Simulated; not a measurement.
# How well the gap of GaN (honeycomb multilayer) can be computed

The study climbs from cheap functionals to G0W0 on GaN (honeycomb multilayer) and then asks what each convergence step is worth.

Main program and level: unnamed code; density functionals, hybrids, G0W0, plane waves, PAW.

### 1. The structure

The cell holds 6 atoms: 3 Ga and 3 N. Its edges and angles: a = 3.278 Å, b = 3.278 Å, c = 32.900 Å, α = 90.0°, β = 90.0°, γ = 120.0°. Regions: layer 1 (GaN-hc), 2 atoms (1 Ga and 1 N); layer 2 (GaN-hc), 2 atoms (1 Ga and 1 N); layer 3 (GaN-hc), 2 atoms (1 Ga and 1 N). Vacuum lies along c.

The structure was relaxed with PBE-D3(BJ). The runs that relaxed it are not among those shown. The Coulomb interaction is cut off across the vacuum.

### 2. PBE bands

Levels along a band path, at the cheap level, show where the edges lie and whether the meshes to come will hold them.

This step: DFT, PBE, plane waves, PAW; PAW set soft_1.

Input file input.yaml:

```yaml
crystal:
  lattice:
    - [3.2778388003, 0.0, 0.0]
    - [-1.6389194002, 2.8386916706, 0.0]
    - [0.0, 0.0, 32.9]
  atoms:
    - { symbol: Ga, position: [0.3333333333, 0.6666666667, 0.4276358944] }
    - { symbol: "N", position: [0.6666666667, 0.3333333333, 0.4261069584] }
    - { symbol: Ga, position: [0.6666666667, 0.3333333333, 0.5] }
    - { symbol: "N", position: [0.3333333333, 0.6666666667, 0.5] }
    - { symbol: Ga, position: [0.3333333333, 0.6666666667, 0.5723641056] }
    - { symbol: "N", position: [0.6666666667, 0.3333333333, 0.5738930416] }
  periodic: [true, true, false]
kpoints:
  mp_grid: { grid: [6, 6, 1] }
  band_path:
    path:
      - [0, 0, 0]
      - [0.5, 0, 0]
      - [0.3333333333333, 0.3333333333333, 0]
      - [0, 0, 0]
    npoints: 10
hamiltonian:
  xc: pbe
  pseudopotentials: { kind: paw, paw: { folder: soft_1 } }
scf:
  occupations: { method: fermi_dirac, width: 0.02 }
  n_extra_bands: 6
output:
  eigenvalues: true
  write_density: true
  write_potential: true
  elf: true
  volumetric_format: npy
```

Run with:

```
> dft run input.yaml --threads 4 --pin off --max-ram 17510MiB --backend cpu --events-out ev --progress --plain --runs-dir out
```

Numbers of over 12 decimals in the logs are rounded to 6 here.

Log:

```text
scf.n_extra_bands = 6 over 27 filled bands (N_el = 54.0): the run solves 33 bands
Engine: dft, aarch64-unknown-linux-gnu
Pseudopotentials: kind: paw
Pseudopotential: Ga, paw, valence charge 13, recommended cutoff 420 eV (normal), soft_1/Ga.paw
Pseudopotential: N, paw, valence charge 5, recommended cutoff 420 eV (normal), soft_1/N.paw
Functional definition: PBE
  parameter kappa = 0.804
  parameter beta = 0.066725
  exchange = pbe_x(kappa = kappa, mu = beta*pi^2/3)
  correlation = pbe_c(beta = beta)
Crystal: 6 atoms, lattice volume = 306.127 Å³
Basis set: ecut = 420 eV, 6085 PW (Γ)
Bands: 33, of which v1, the nominal top of the filled ones, is band 27 counted from 1 (26 counted from 0)
Symmetry: 12 space group operations
Space group: P-6m2 (ITA 187), of the structure as read, at distance tolerance 6.7e-5 Å
k-points: 7 of 36 (time reversal used)
Non-local potential: Ga, projectors of the file, l = 0: 2, l = 1: 2, l = 2: 3, l = 3: 1
Non-local potential: N, projectors of the file, l = 0: 2, l = 1: 2, l = 2: 1
PAW form: soft (Blöchl's): semilocal exchange-correlation on the pseudo side does not see the compensation charge
PAW one-centre angular grid: Ga, 590 points (default); XC on 64 Gauss nodes
PAW one-centre angular grid: N, 110 points (default); XC on 64 Gauss nodes
Initial density: superposition of atomic densities (neutral atoms: chi_scale 0, normalization atom)
Initial wavefunctions: pseudopotential atomic-orbital guess
Functional: x = pbe(κ = 0.804, μ = 0.219515), c = pbe(β = 0.066725)
SCF iter   1: F=—  HF=-12508.826839 eV  |F-HF|=—  |Δ(HF+E_count)|=         —  Δρ=8.07e-2  dr2=2.39e1  ethr=3.10e-3  ⟨swp⟩=11.9  Hψ=1488  notcnv=0
preconditioner: auto → Resta (q_TF=auto, 2.043 Å⁻¹)  ε∞=2.0  [insulator: Δε(μ)=3.663 eV  Ē_g=15.588 eV  σ=0.020 eV  W_gap=1.00  n_scr=20 (ndim 8)  ℏωp=15.6 eV  f_vac=0.725  D(μ)=0.00/eV (n_scr^D=0)  ε∞_Penn≈2.0  vacuum switching on, ρ_ref=1.8e-2 e/Å³]
SCF iter   2: F=—  HF=-12502.537295 eV  |F-HF|=—  |Δ(HF+E_count)|=    6.29e0  Δρ=3.53e-2  dr2=1.96e0  ethr=3.10e-3  ⟨swp⟩=4.4  Hψ=646  notcnv=0  defer=9
SCF iter   3: F=—  HF=-12502.097224 eV  |F-HF|=—  |Δ(HF+E_count)|=   4.40e-1  Δρ=1.30e-2  dr2=2.77e-1  ethr=3.10e-3  ⟨swp⟩=4.0  Hψ=593  notcnv=0  defer=9
SCF iter   4: F=—  HF=-12502.121436 eV  |F-HF|=—  |Δ(HF+E_count)|=   2.42e-2  Δρ=5.79e-3  dr2=7.19e-2  ethr=5.13e-4  ⟨swp⟩=4.1  Hψ=597  notcnv=0  defer=9
SCF iter   5: F=—  HF=-12502.087056 eV  |F-HF|=—  |Δ(HF+E_count)|=   3.44e-2  Δρ=1.01e-3  dr2=3.81e-3  ethr=1.33e-4  ⟨swp⟩=3.1  Hψ=526  notcnv=0  defer=9
SCF iter   6: F=—  HF=-12502.086238 eV  |F-HF|=—  |Δ(HF+E_count)|=   8.18e-4  Δρ=5.11e-4  dr2=5.92e-4  ethr=7.06e-6  ⟨swp⟩=3.0  Hψ=570  notcnv=0  defer=9
SCF iter   7: F=—  HF=-12502.086421 eV  |F-HF|=—  |Δ(HF+E_count)|=   1.83e-4  Δρ=1.31e-4  dr2=1.10e-4  ethr=1.10e-6  ⟨swp⟩=2.9  Hψ=458  notcnv=0  defer=9
SCF iter   8: F=—  HF=-12502.086446 eV  |F-HF|=—  |Δ(HF+E_count)|=   2.55e-5  Δρ=8.03e-5  dr2=1.97e-5  ethr=2.04e-7  ⟨swp⟩=3.3  Hψ=511  notcnv=0  defer=9
SCF iter   9: F=—  HF=-12502.086378 eV  |F-HF|=—  |Δ(HF+E_count)|=   6.82e-5  Δρ=2.37e-5  dr2=1.99e-6  ethr=3.65e-8  ⟨swp⟩=3.1  Hψ=496  notcnv=0  defer=9
SCF iter  10: F=—  HF=-12502.086378 eV  |F-HF|=—  |Δ(HF+E_count)|=   4.04e-7  Δρ=8.65e-6  dr2=2.01e-7  ethr=3.69e-9  ⟨swp⟩=2.7  Hψ=478  notcnv=0  defer=9
SCF iter  11: F=-12502.086378 eV  HF=-12502.086378 eV  |F-HF|=4.75e-9  |Δ(HF+E_count)|=   1.56e-7  Δρ=1.96e-6  dr2=1.11e-8  ethr=1.85e-10  ⟨swp⟩=17.3  Hψ=1366  notcnv=0
SCF 1 converged in 11 iterations: F = -12502.086378 eV  dr2 = 1.11e-8
[...]
NSCF: frozen V_eff on 31 k-points
WARN: The output density's exchange-correlation potential varies sharply where the density is thin. Do not read a vacuum level from v_tot or v_xc, or from such a field of the output density. On a cell that repeats whose density bears no net charge and no dipole along the vacuum's axis use v_es (v_loc + v_h of the components); under efield.dipole_correction with no amplitude use v_es + v_field, which holds any externa [...]
SCF converged after 11 iterations
Free energy (F): -12502.086378 eV
Harris-Foulkes:  -12502.086378 eV  (|F-HF|=4.75e-9)
Internal energy: -12502.086378 eV  (E = F + TS)
E sigma→0 (E₀):  -12502.086378 eV
Fermi energy:    -4.288025 eV
--- Per-component energies (eV) ---
  E_band       = -823.812777
  E_kinetic    = 719.214682
  E_local      = -172409.580701  (includes V_loc(G=0)·N_el)
  E_nonlocal   = -164.985674
  E_hartree    = 86363.587921
  E_xc         = -365.353916
  E_vxc        = -390.501017  (∫ρ·V_xc dr)
  E_paw        = -6372.046652  (= ΣΔE_a)
  E_vpaw       = -1305.142209  (= ΣTr[D̂ρ^β])
  E_aug_tail   = 0.002067  (compensation charges beyond the density's cutoff)
  E_ewald      = 79727.075894
  E_smearing   = -0.000000  (= −TS)
  E_closure    = -0.000000  (closes the sum)
  Σ components = -12502.086378   (vs F -12502.086378, Δ=0.00e0)
--- Band table (eV; the first three rows and the last of 7) ---
  k-point 0: bands = [... 23 lower, -5.9258, -5.9258, -5.6830, -5.6830, -3.3497, -2.0817, -1.8739 (-1.8739°), -0.3785 (-0.3866°), ... 2 higher]
  k-point 1: bands = [... 23 lower, -6.8019, -6.4008, -6.0645, -5.3360, -1.9416, -1.4191 (-1.4191°), -0.6801 (-0.6801°), 0.0790 (0.0742°), ... 2 higher]
  k-point 2: bands = [... 23 lower, -7.2204, -6.7776, -6.2454, -5.4157, -0.9350, -0.7084, -0.4763, 0.7150 (0.7150°), ... 2 higher]
  k-point 6: bands = [... 23 lower, -8.8638, -6.6031, -6.4638, -5.3248, 0.1149, 0.8729, 1.9863, 2.0098, ... 2 higher]
  ° read free of the cell's end (the report's vacuum.weakly_bound_levels)
```

It took 5.2 s on 4 threads of Arm Neoverse V2, shared host; peak memory 0.61 GiB; 20 s of CPU time.

Numbers from this step:

```
filled bands                    : 27
gap                             : 1.898 eV
valence top at                  : k = (0.133, 0.133, 0.000)
conduction bottom at            : Γ
least direct gap                : 2.333 eV
cell height                     : 32.9 Å
thickness between outer atoms   : 4.862 Å
ionisation potential (top face) : 5.248 eV
electron affinity (top face)    : 3.350 eV
```

The gap is indirect, with the least direct gap 0.44 eV higher.

The electronic bands at the labelled points (eV, zero at the top of the highest nominally filled band):

```tsv
point	band 24	band 25	band 26	band 27	band 28	band 29	band 30	band 31
Γ	-0.68	-0.68	-0.44	-0.44	1.90	3.17	3.37	4.87
halfway	-1.58	-1.36	-1.18	-0.04	4.10	4.17	4.85	5.80
M	-2.34	-1.86	-0.64	-0.53	4.24	4.27	5.16	5.60
halfway	-2.77	-1.99	-0.73	-0.27	5.09	5.18	6.14	6.44
K	-3.62	-1.36	-1.22	-0.08	5.36	6.12	7.23	7.26
halfway	-2.22	-1.76	-1.11	-0.02	4.57	4.67	5.64	6.08
Γ	-0.68	-0.68	-0.44	-0.44	1.90	3.17	3.37	4.87
```

Electrostatic potential energy in the ca plane at fractional y = 0.333, with atoms of N and Ga within 0.2 Å of it. With pseudopotentials it is smooth inside the atoms' cores, unlike the true potential.

Ten even steps from '0' (-35 eV) to '9' (1 eV), each cell a mean:
```
99999999999999999999976788866667888678999999
99999999999999999999720378669986884016999999
99999999999999999999600068689996881003999999
99999999999999999999600178679986882004999999
99999999999999999999853588767866886448999999
99999999999999999999877788876678888778999999
99999999999999999999876688988889887667899999
99999999999999999999866678998889886667899999
99999999999999999999876788887788887778999999
```
Columns run along c (16.0 Å, from fractional 0.18 to 0.67 of the cell; values clipped at the 3rd and 97th percentile), rows up along a (3.3 Å). Atoms in or near the plane, at fractional coordinates: N at (0.43, 0.67), Ga at (0.50, 0.67), N at (0.57, 0.67).

Valence density in the ca plane at fractional y = 0.333, with atoms of N and Ga within 0.2 Å of it. It is the smooth field of the valence electrons, not physical close to the nuclei.

Ten steps, logarithmic in the rise over the least value, from '0' (0 e/Å³) to '9' (29 e/Å³), each cell a mean:
```
00000000000000000000122211112211012221000000
00000000000000000001244421136641123443100000
00000000000000000001355531149962124554100000
00000000000000000001245421148852124553100000
00000000000000000000233321124421112332100000
00000000000000000000112110012211011221000000
00000000000000000000011110011110001111000000
00000000000000000000011100011110001111000000
00000000000000000000111110011110001111000000
```
Columns run along c (16.0 Å, from fractional 0.18 to 0.67 of the cell), rows up along a (3.3 Å). Atoms in or near the plane, at fractional coordinates: N at (0.43, 0.67), Ga at (0.50, 0.67), N at (0.57, 0.67).

### 3. PBE+SOC

The many-body steps leave out spin-orbit coupling, so its effect is taken from a two-component run, with twice the bands.

This step: DFT, PBE with spin-orbit coupling, plane waves, PAW; PAW set soft_1.

input.yaml, the sections that differ from step 2:

```yaml
kpoints:
  mp_grid: { grid: [6, 6, 1] }
  band_path:
    path:
      - [0.0, 0.0, 0.0]
      - [0.5, 0.0, 0.0]
      - [0.3333333333, 0.3333333333, 0.0]
      - [0.1333333333, 0.1333333333, 0.0]
    npoints: 1
hamiltonian:
  xc: pbe
  pseudopotentials: { kind: paw_fr, paw: { folder: soft_1 } }
scf:
  occupations: { method: fixed }
  n_extra_bands: 12
magnetization:
  noncollinear: true
  spin_orbit: true
# crystal, output: as in step 2
```

Log:

```text
[...]
non-collinear run that drives no moment, with spin-orbit: no starting moment large enough to seed its density (crystal.atoms[].spin), no starting occupations that ask for one, no magnetisation constraint and no magnetic field, so the semilocal B_xc is pinned to zero
Crystal: 6 atoms, lattice volume = 306.127 Å³
Basis set: ecut = 420 eV, 6085 PW (Γ)
[...]
k-point 1: bands = [... 50 lower, -6.0651, -6.0651, -5.3363, -5.3363, -1.9419, -1.9419, -1.4194 (-1.4194°), -1.4194 (-1.4194°), ... 8 higher]
  k-point 2: bands = [... 50 lower, -6.2456, -6.2456, -5.4159, -5.4159, -0.9365, -0.9365, -0.7085, -0.7085, ... 8 higher]
  k-point 6: bands = [... 50 lower, -6.4676, -6.4605, -5.3279, -5.3220, 0.1117, 0.1134, 0.8694, 0.8739, ... 8 higher]
  ° read free of the cell's end (the report's vacuum.weakly_bound_levels)
[key lines of the parts left out:]
SCF converged after 11 iterations
Magnetization: |M| = 0.0000 μB,  M = (+0.0000, +0.0000, +0.0000) μB
Free energy (F): -12502.326870 eV
Fermi energy:    -5.262272 eV
```

Wall time 25 s (4 threads); peak memory 1.8 GiB; 88 s of CPU time.

Numbers from this step:

- gap: 1.897 eV
- valence top at: k = (0.133, 0.133, 0.000)
- conduction bottom at: Γ
- least direct gap: 2.330 eV
- ionisation potential (top face): 5.246 eV
- electron affinity (top face): 3.350 eV

The gap is that of PBE.

### 4. HSE06

HSE06 mixes in a quarter of exact exchange at short range. Exchange couples all pairs of k points, which makes a full band path dear, so levels are read on the mesh and at chosen points.

This step: DFT, HSE06, plane waves, PAW; PAW set soft_1.

Edit input.yaml of step 3 so:

```diff
@@ -23,15 +23,8 @@
 hamiltonian:
-  xc: pbe
-  pseudopotentials: { kind: paw_fr, paw: { folder: soft_1 } }
+  xc: hse06
+  pseudopotentials: { kind: paw, paw: { folder: soft_1 } }
 scf:
   occupations: { method: fixed }
-  n_extra_bands: 12
-magnetization:
-  noncollinear: true
-  spin_orbit: true
+  n_extra_bands: 6
 output:
   eigenvalues: true
-  write_density: true
-  write_potential: true
-  elf: true
-  volumetric_format: npy
```

Log:

```text
[...]
davidson cushion auto → on  (no smearing: the cushion is to keep the highest requested band from converging to the state above it; pin scf.eigensolver.cushion to override)
Crystal: 6 atoms, lattice volume = 306.127 Å³
Basis set: ecut = 420 eV, 6085 PW (Γ)
Bands: 33, of which v1, the nominal top of the filled ones, is band 27 counted from 1 (26 counted from 0)
Symmetry: 12 space group operations
[...]
k-points: 7 of 36 (time reversal used)
[...]
k-point 0: bands = [... 23 lower, -6.6109, -6.6101, -6.3417, -6.3417, -2.7757, -1.5347, -1.0576, -0.1961, ... 2 higher]
  k-point 1: bands = [... 23 lower, -7.5521, -7.1137, -6.7438, -5.9823, -1.3837, -0.9000, 0.1442, 0.3839, ... 2 higher]
  k-point 2: bands = [... 23 lower, -7.9844, -7.4995, -6.9876, -6.1059, -0.3453, -0.0381, 0.1612, 1.4284, ... 2 higher]
  k-point 6: bands = [... 23 lower, -9.7423, -7.3564, -7.2555, -6.0242, 0.7772, 1.6106, 2.7599, 2.8164, ... 2 higher]
  the weakly bound empty levels are not read free of the cell's end (exact_exchange)
[key lines of the parts left out:]
Free energy (F): -12503.411808 eV
Fermi energy:    -5.933997 eV
```

Elapsed: 63 s, on 4 threads; peak memory 3.9 GiB; 3.9 min of CPU time.

Numbers from this step:

| Quantity | Value |
| --- | --- |
| gap | 3.129 eV |
| valence top at | k = (0.133, 0.133, 0.000) |
| conduction bottom at | Γ |
| least direct gap | 3.566 eV |
| ionisation potential (top face) | 5.905 eV |
| electron affinity (top face) | 2.776 eV |

The gap stands +1.23 eV against PBE.

### 5. G0W0, 6×6×1 mesh, 150 empty bands, screening to 36 eV, PAW set soft_1 files

Now the one-shot GW correction: screening in the RPA, then the self-energy of the levels asked for. This step takes PAW set soft_1 files.

This step: G0W0 on PBE, plane waves, PAW; PAW set soft_1.

Edit input.yaml of step 4 so:

```diff
@@ -15,11 +15,4 @@
   mp_grid: { grid: [6, 6, 1] }
-  band_path:
-    path:
-      - [0.0, 0.0, 0.0]
-      - [0.5, 0.0, 0.0]
-      - [0.3333333333, 0.3333333333, 0.0]
-      - [0.1333333333, 0.1333333333, 0.0]
-    npoints: 1
 hamiltonian:
-  xc: hse06
+  xc: pbe
   pseudopotentials: { kind: paw, paw: { folder: soft_1 } }
@@ -27,4 +20,7 @@
   occupations: { method: fixed }
-  n_extra_bands: 6
-output:
-  eigenvalues: true
+gw:
+  n_empty_bands: 150
+  ecut_chi: 36
+  qp_bands: [v2, c2]
+  qp_kpoints: band_edges
+  screening: { model: contour_deformation }
```

Log:

```text
[...]
Crystal: 6 atoms, lattice volume = 306.127 Å³
Basis set: ecut = 420 eV, 6085 PW (Γ)
Bands: 33, of which v1, the nominal top of the filled ones, is band 27 counted from 1 (26 counted from 0)
Symmetry: 12 space group operations
[...]
k-points: 7 of 36 (time reversal used)
[...]
1    29     -1.4191    -8.7027    -2.8382   -12.6766  0.8031    -0.2469    -0.2834  root
[...]
6    26     -6.4638   -20.8004     3.6878   -16.5971  0.7417    -6.9868    -6.9792  root
     6    27     -5.3248   -21.8515     3.4848   -18.0300  0.7559    -5.6639    -5.6615  root
     6    28      0.1149    -6.4006    -3.6115   -11.0636  0.7983     1.1958     1.1665  root
     6    29      0.8730    -7.5584    -3.7212   -12.5251  0.7725     2.1671     2.1185  root
[key lines of the parts left out:]
SCF converged after 11 iterations
Free energy (F): -12502.086378 eV
Fermi energy:    -5.262927 eV
```

Run time: 33 s. Hardware: 4 threads; peak memory 1.5 GiB; 2.1 min of CPU time.

Numbers from this step:

| Property | Result |
| --- | --- |
| bands summed | 177 |
| plane waves in the screening matrix | 171 |
| G0W0 gap on the mesh | 3.139 eV |
| k of the valence top | 0.1667, 0.1667, 0 |
| k of the conduction bottom | 0, 0, 0 |
| starting gap on the mesh | 1.913 eV |
| least direct G0W0 gap on the computed points | 3.664 eV |

The gap on the mesh goes from 1.91 eV to 3.14 eV, a correction of +1.23 eV. Between the two edge states, bare exchange in place of the xc potential would open the gap by 7.63 eV, and correlation takes back 6.41 eV.

[end of part 1 of 2]

[Paths, hosts, dates, memory and timing lines, banners, echoed tables and standing remarks are left out of the program output.]

[Logs are printed without paths, hosts, clocks, repeated set-up lines and the standing remarks that a program may print on its own settings, such as how far it seeks lower states.]

[Runs of the session that timed out or met a known fault of the program may be left out.]

[Cells called generated may have been cut or substituted from an entry of the Crystallography Open Database or the Materials Project.]

[Hosts, paths, dates, database ids (printed as entryN), source tags and the programs' standing remarks are cut or masked in the printed files.]
